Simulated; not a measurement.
# (MgO)3(LiF)1 [001] superlattice, started as rocksalt type: phonon inputs changed

Aim: a phonon run on (MgO)3(LiF)1 [001] superlattice, started as rocksalt type at the usual settings, then tests of other inputs against it.

Program: an electronic-structure code. Level of theory: DFT PBE, scalar-relativistic, plane waves, PAW. Results are calculated unless marked as measured.

Report form: the programs' logs are mostly left out.

The structure was built from a prototype and need not be the compound's stable phase.

**1. Starting point**

Symmetry: P4/mmm, No. 123, tetragonal system. The conventional cell has a = 2.980 Å, b = 2.980 Å, c = 8.467 Å, α = 90.00°, β = 90.00°, γ = 90.00°. F has 4 Li at 2.11 Å and 2 Mg at 2.11 Å nearest. Nearest to Li lie 2 O at 2.08 Å and 4 F at 2.11 Å. Nearest to Mg lie 5 O at 2.11 to 2.12 Å and 1 F at 2.11 Å. Nearest to Mg lie 6 O at 2.11 to 2.16 Å. Nearest to O lie 1 Li at 2.08 Å and 5 Mg at 2.11 to 2.16 Å. O has 6 Mg at 2.11 to 2.12 Å nearest. Farther neighbours and most contacts between anions are not listed.

Coordinates:

```cif
data_structure
_symmetry_space_group_name_H-M 'P 1'
_symmetry_Int_Tables_number 1
_cell_length_a 2.9804
_cell_length_b 2.9804
_cell_length_c 8.4669
_cell_angle_alpha 90.000
_cell_angle_beta 90.000
_cell_angle_gamma 90.000
_cell_volume 75.21
loop_
_atom_site_label
_atom_site_type_symbol
_atom_site_fract_x
_atom_site_fract_y
_atom_site_fract_z
_atom_site_occupancy
F1 F 0.00000 0.00000 0.75000 1
Li2 Li 0.50000 0.50000 0.75000 1
Mg3 Mg 0.00000 0.00000 0.99938 1
Mg4 Mg 0.50000 0.50000 0.25000 1
Mg5 Mg 0.00000 0.00000 0.50062 1
O6 O 0.50000 0.50000 0.99545 1
O7 O 0.00000 0.00000 0.25000 1
O8 O 0.50000 0.50000 0.50455 1
```

**2. Modes at Γ**

The cell comes from relaxations at this level that are not shown. The zone centre is the only wavevector solved here; it holds the modes that light can see, as far as symmetry allows. The response to a homogeneous field gives the Born charges and the dielectric tensor, and its change with displacement the Raman tensors.

Contents of input.yaml:

```yaml
crystal:
  lattice:
    - [2.1074746447, 2.1074746447, 0.0]
    - [-2.1074746447, 2.1074746447, 0.0]
    - [0.0, 0.0, 8.4668832781]
  atoms:
    - { symbol: F, position: [0.0, 0.0, 0.75] }
    - { symbol: Li, position: [0.5, 0.5, 0.75] }
    - { symbol: Mg, position: [0.0, 0.0, -0.0006169291] }
    - { symbol: Mg, position: [0.5, 0.5, 0.25] }
    - { symbol: Mg, position: [0.0, 0.0, 0.5006169291] }
    - { symbol: O, position: [0.5, 0.5, -0.0045544847] }
    - { symbol: O, position: [0.0, 0.0, 0.25] }
    - { symbol: O, position: [0.5, 0.5, 0.5045544847] }
kpoints:
  mp_grid: { grid: [8, 8, 4] }
hamiltonian:
  xc: pbe
scf:
  occupations: { method: fixed }
output:
  eigenvalues: true
phonons:
  method: dfpt
  dielectric: true
  rigid_motions: translations
  raman: true
```

Launch:

```bash
$ dft run input.yaml --threads 8 --pin off --max-ram 14336MiB --backend cpu --events-out ev --progress --plain --runs-dir out
```

Elapsed: 1.8 min, on 8 threads of Arm Neoverse V2, shared host; peak memory 2.5 GiB.

Numbers from this step:

* gap on the k-mesh: 4.762 eV
* volume per atom: 9.401 Å³
* sum-rule residual before enforcement: 0.003655 eV/Å²
* miss of the charge sum rule: 0.007462 e
* estimated error of the dielectric tensor: 0.008408
* estimated error of the Born charges: 0.01211 e
* point group: 4/mmm
* highest optical mode at the zone centre (no LO-TO term): 581.4 cm⁻¹
* lowest optical zone-centre mode: 190.8 cm⁻¹
* mean high-frequency dielectric constant: 2.933
* largest Born charge (third of the trace): 1.971 e
* mean static dielectric constant: 11.40
* top of the zone-centre spectrum with the field: 680.0 cm⁻¹

Without the LO-TO term. Patterns of degenerate modes are one choice out of their space. The modes at Γ (shares of kinetic energy by element, %):

| mode | frequency (cm⁻¹) | symmetry | F % | Li % | Mg % | O % |
| --- | --- | --- | --- | --- | --- | --- |
| 1 | 0.0 | acoustic | 13 | 5 | 50 | 33 |
| 2 | 0.0 | acoustic | 13 | 5 | 50 | 33 |
| 3 | 0.0 | acoustic | 13 | 5 | 50 | 33 |
| 4 | 190.8 | Eg | 0 | 0 | 71 | 29 |
| 5 | 190.8 | Eg | 0 | 0 | 71 | 29 |
| 6 | 196.0 | Eu | 81 | 1 | 14 | 5 |
| 7 | 196.0 | Eu | 81 | 1 | 14 | 5 |
| 8 | 241.9 | Eu | 3 | 49 | 37 | 11 |
| 9 | 241.9 | Eu | 3 | 49 | 37 | 11 |
| 10 | 275.8 | A1g | 0 | 0 | 63 | 37 |
| 11 | 282.5 | Eu | 3 | 45 | 43 | 8 |
| 12 | 282.5 | Eu | 3 | 45 | 43 | 8 |
| 13 | 286.9 | A2u | 51 | 5 | 38 | 6 |
| 14 | 329.3 | A2u | 1 | 39 | 18 | 43 |
| 15 | 389.1 | A2u | 9 | 13 | 72 | 6 |
| 16 | 395.9 | Eu | 1 | 0 | 36 | 63 |
| 17 | 395.9 | Eu | 1 | 0 | 36 | 63 |
| 18 | 407.4 | Eg | 0 | 0 | 29 | 71 |
| 19 | 407.4 | Eg | 0 | 0 | 29 | 71 |
| 20 | 429.6 | Eu | 0 | 0 | 21 | 79 |
| 21 | 429.6 | Eu | 0 | 0 | 21 | 79 |
| 22 | 484.5 | A2u | 17 | 18 | 6 | 59 |
| 23 | 564.2 | A1g | 0 | 0 | 37 | 63 |
| 24 | 581.4 | A2u | 9 | 20 | 18 | 53 |

Displacements in mode 5 (190.8 cm⁻¹), the largest set to 1:
```
F1   0.00  0.00  0.00
Li2  0.00  0.00  0.00
Mg3  0.99  1.00  0.00
Mg4  0.00  0.00  0.00
Mg5 -0.99 -1.00  0.00
O6   0.79  0.79  0.00
O7   0.00  0.00  0.00
O8  -0.79 -0.79  0.00
```

Displacements in mode 7 (196.0 cm⁻¹), the largest set to 1:
```
F1   0.00  1.00  0.00
Li2  0.00 -0.15  0.00
Mg3  0.00 -0.09  0.00
Mg4  0.00 -0.34  0.00
Mg5  0.00 -0.09  0.00
O6   0.00 -0.02  0.00
O7   0.00 -0.27  0.00
O8   0.00 -0.02  0.00
```

Before it was imposed, the acoustic sum rule was missed by 0.0037 eV/Å² and the charge sum rule by 0.0075 e. Small misses are needed for a sound result but don't prove that mesh and cutoff are converged. The lowest optical mode is real, 191 cm⁻¹.

**3. Test: finite displacements in a 3×3×3 supercell**

The change under test: finite displacements in a 3×3×3 supercell. Against the base run the input also has no field response, no Raman tensors and a cap on SCF iterations.

input.yaml, the sections that differ from step 2:

```yaml
scf:
  occupations: { method: fixed }
  max_iter: 50
phonons:
  method: fd
  supercell: [3, 3, 3]
  temperatures: { t_max: 1000, t_step: 50 }
  qpath:
    path:
      - [[0.0, 0.0, 0.0], [0.0, 0.5, 0.0], [0.5, 0.5, 0.0], [0.0, 0.0, 0.0], [0.0, 0.0, 0.5], [0.0, 0.5, 0.5], [0.5, 0.5, 0.5], [0.0, 0.0, 0.5]]
      - [[0.0, 0.5, 0.0], [0.0, 0.5, 0.5]]
      - [[0.5, 0.5, 0.0], [0.5, 0.5, 0.5]]
    npoints: 10
# crystal, kpoints, hamiltonian, output: as in step 2
```

Elapsed: 0.02 s, on 8 threads; peak memory 0.039 GiB.

The program refused the input before any cycle.

The program's message: “Error: 3 input errors — fix all and re-run
  1. invalid value for `phonons.supercell`: axis 0: the count 3 must divide kpoints.mp_grid.grid dimension 8 — the displaced supercells solve the k-mesh fold …”

The fault put into the input: a supercell that doesn't divide the k mesh.

**4. Test: SCF threshold 1e-07 eV**

The change under test: SCF threshold 1e-07 eV. Left out, the threshold of a response run is 1e-10 eV or tighter, since second derivatives need a tighter ground state than energies do; the typed value is looser. Against the base run the input also has a 2×2×1 q mesh and no Raman tensors.

Edit input.yaml of step 3 so:

```diff
@@ -20,3 +20,3 @@
   occupations: { method: fixed }
-  max_iter: 50
+  convergence: { dr2_threshold: 1.0e-07 }
 output:
@@ -24,4 +24,6 @@
 phonons:
-  method: fd
-  supercell: [3, 3, 3]
+  method: dfpt
+  dielectric: true
+  rigid_motions: translations
+  qmesh: [2, 2, 1]
   temperatures: { t_max: 1000, t_step: 50 }
```

The job ended after 97 s (8 threads; peak memory 1.2 GiB).

Numbers from this step:

```
sum-rule residual before enforcement                          : 0.008437 eV/Å²
miss of the charge sum rule                                   : 0.006859 e
estimated error of the dielectric tensor                      : 0.008339
estimated error of the Born charges                           : 0.02168 e
lowest mode on the q mesh (acoustic modes at Γ apart)         : 185.2 cm⁻¹
highest frequency at a solved wavevector (no LO-TO term at Γ) : 581.4 cm⁻¹
```

Frequencies (cm⁻¹) solved at each irreducible wavevector; negative means imaginary. Frequencies by wavevector, by row:

| q in reciprocal lattice units | star | mode 1 | mode 2 | mode 3 | mode 4 | mode 22 | mode 23 | mode 24 |
| --- | --- | --- | --- | --- | --- | --- | --- | --- |
| 0 0 0 | 1 | 0 | 0 | 0 | 190.8 | 484.5 | 564.2 | 581.4 |
| 0 -0.5 0 | 2 | 185.2 | 219.3 | 242.5 | 242.8 | 549.1 | 563.4 | 578.9 |
| -0.5 -0.5 0 | 1 | 232.7 | 232.7 | 255 | 283.1 | 493.1 | 529.3 | 529.3 |

Without the LO-TO term. Patterns of degenerate modes are one choice out of their space. The modes at Γ (shares of kinetic energy by element, %):

(Unchanged from step 2.)

With SCF threshold 1e-07 eV the modes at Γ move by less than 0.1 cm⁻¹.

**5. Summary of results**

```yaml
highest_optical_mode_at_the_zone_centre_no_lo_to_term_base: 581 cm⁻¹
lowest_optical_zone_centre_mode_base: 191 cm⁻¹
highest_optical_mode_at_the_zone_centre_no_lo_to_term_scf_threshold_1e_07_ev: 581 cm⁻¹
lowest_optical_zone_centre_mode_scf_threshold_1e_07_ev: 191 cm⁻¹
```

In words: With finite displacements in a 3×3×3 supercell the run was refused at the start: a supercell that doesn't divide the k mesh. With SCF threshold 1e-07 eV the modes at Γ move by less than 0.1 cm⁻¹. The starting cell was built on a prototype and not taken from a measurement, so the phase need not exist. These are harmonic frequencies at zero temperature: anharmonic shifts, linewidths and thermal expansion are left out.

[Logs are printed without paths, hosts, clocks, repeated set-up lines and the standing remarks that a program may print on its own settings, such as how far it seeks lower states.]

[Hosts, paths, dates, database ids (printed as entryN), source tags and the programs' standing remarks are cut or masked in the printed files.]
